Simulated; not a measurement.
### Generalised stacking fault on (110) of a LiCl-LiBr solid solution (56 atoms) in motion

The cell holds 56 atoms: 28 Li, 10 Br and 18 Cl. Cell: a = 7.448 Å, b = 5.266 Å, c = 26.274 Å, α = 90.0°, β = 88.6°, γ = 90.0°. It derives from LiCl and LiBr. rock-salt LiCl (a = 5.2663 A), cell with z along [110], 2 x 1 x 7 periods; the third cell vector is tilted by 0.167 of 1/2[1-10] and lengthened by 0.2 A, so the cell holds one fault; displaced by a Gaussian of 0.01 A; 10 of 28 Cl sites given to Br at random (lattice constant by Vegard's rule between LiCl and LiBr). The structure's axis is c.

- method: Kohn-Sham DFT, PBE, PAW (set soft_2), plane waves
- program: unnamed code
- settings of one run: cutoff 420 eV, 2×3×1 k-mesh, Fermi-Dirac occupations, smearing width 0.05 eV, threads 4, repeats 1×1×1
- cost: 4 runs, 8.1 min in all on 4 threads of Arm Neoverse V2, shared host (the runs of this entry)
- notes: The run spans 0.09 ps, too short for its means to be equilibrium values. The pressure of 1.5 GPa is that of one thermal frame at a volume set beforehand, without the kinetic term. The host structure and its lattice constant were typed by rule, without a check against the phase diagram.
- mean temperature, second half: 214.8 K
- temperature swing, second half: 22.31 K
- free energy per atom: -947.9971 eV/atom
- density: 2.63 g/cm³
- pressure: 1.538 GPa
- r.m.s. force component: 0.2558 eV/Å
- spacing of highest filled and lowest empty level: 5.183 eV
- wall time of the 4 DFT runs: 8.1 min

Over the second half of 86 fs the temperature averages 215 K, rising from about 194 to 247 K (means over the first and last quarter of that half). The mean temperature of 215 K lies well off the 300 K of the input, so the thermostat hasn't yet brought the run to equilibrium.

[Hosts, paths, dates, database ids (printed as entryN), source tags and the programs' standing remarks are cut or masked in the printed files.]
